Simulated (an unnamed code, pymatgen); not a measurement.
# Indexing a powder pattern

Radiation: Co Kα (mean) X-rays, λ = 1.79026 Å. One phase. It contains Ag, Br and Na.

Simulated with pymatgen: kinematic powder X-ray diffraction, neutral independent atoms without anomalous dispersion, Lorentz-polarisation factor of an unpolarised beam without monochromator; no thermal factor. Listed are lines of intensity 0.1 or more between 10° and 80°.

```tsv
2θ (°)	d (Å)	I
19.377	5.3189	100.0
27.537	3.7610	9.0
33.895	3.0709	29.4
39.338	2.6594	86.0
44.211	2.3787	48.6
48.690	2.1714	3.8
56.850	1.8805	58.4
60.647	1.7730	23.7
64.307	1.6820	1.6
67.858	1.6037	11.9
71.321	1.5354	19.8
74.715	1.4752	10.4
78.055	1.4215	1.7
```

Q: What are the crystal system, the lattice parameters and the possible space groups?

Take 1/d² = (2 sin θ/λ)² for each line. The values are whole multiples N of one number, 0.035348 Å⁻², so the metric is cubic with N = h² + k² + l².

| 2θ (°) | 1/d² (Å⁻²) | N | hkl | a = d√N (Å) |
| --- | --- | --- | --- | --- |
| 19.377 | 0.03535 | 1 | 100 | 5.3189 |
| 27.537 | 0.07069 | 2 | 110 | 5.3189 |
| 33.895 | 0.10605 | 3 | 111 | 5.3188 |
| 39.338 | 0.14139 | 4 | 200 | 5.3189 |
| 44.211 | 0.17674 | 5 | 210 | 5.3189 |
| 48.690 | 0.21208 | 6 | 211 | 5.3189 |
| 56.850 | 0.28278 | 8 | 220 | 5.3188 |
| 60.647 | 0.31813 | 9 | 221, 300 | 5.3188 |
| 64.307 | 0.35348 | 10 | 310 | 5.3189 |
| 67.858 | 0.38882 | 11 | 311 | 5.3189 |
| 71.321 | 0.42417 | 12 | 222 | 5.3189 |
| 74.715 | 0.45951 | 13 | 320 | 5.3189 |
| 78.055 | 0.49486 | 14 | 321 | 5.3189 |

Cell: a = 5.3189 Å; volume 150.5 Å³.

In the true structure no condition holds for general hkl: the lattice is primitive. The space group sets no further condition on zones or rows. Absences alone leave P23, Pm-3, P432, P-43m and Pm-3m; intensities must choose among them.

The lines alone don't give the cell's content. In the model, 1 formula unit of NaAgBr3 fills the cell, 30.1 Å³ a site, density 4.09 g/cm³.

Structure used (NaAgBr3, Pm-3m (no. 221)):

```csv
site,atom,x,y,z
1a,Ag,0,0,0
3d,Br,0,1/2,0
1b,Na,1/2,1/2,1/2
```

The structure is made up (other elements in a known structure type) and was relaxed with DFT (r2SCAN) in that symmetry; it need not be stable.

Run times and hardware (NaAgBr3), all on 4 threads of AMD EPYC 9B45 (Zen 5), shared host:

| program | run | level | atoms | k-mesh | cutoff | wall time |
| --- | --- | --- | --- | --- | --- | --- |
| pymatgen | X-ray powder pattern | – | – | – | – | 0.97 s |
| unnamed code | cell relaxation | r2SCAN | 5 | 6×6×6 | 500 eV | 5.7 s |

[Logs are printed without paths, hosts, clocks, repeated set-up lines and the standing remarks that a program may print on its own settings, such as how far it seeks lower states.]

[A formula made up here can match a known compound.]
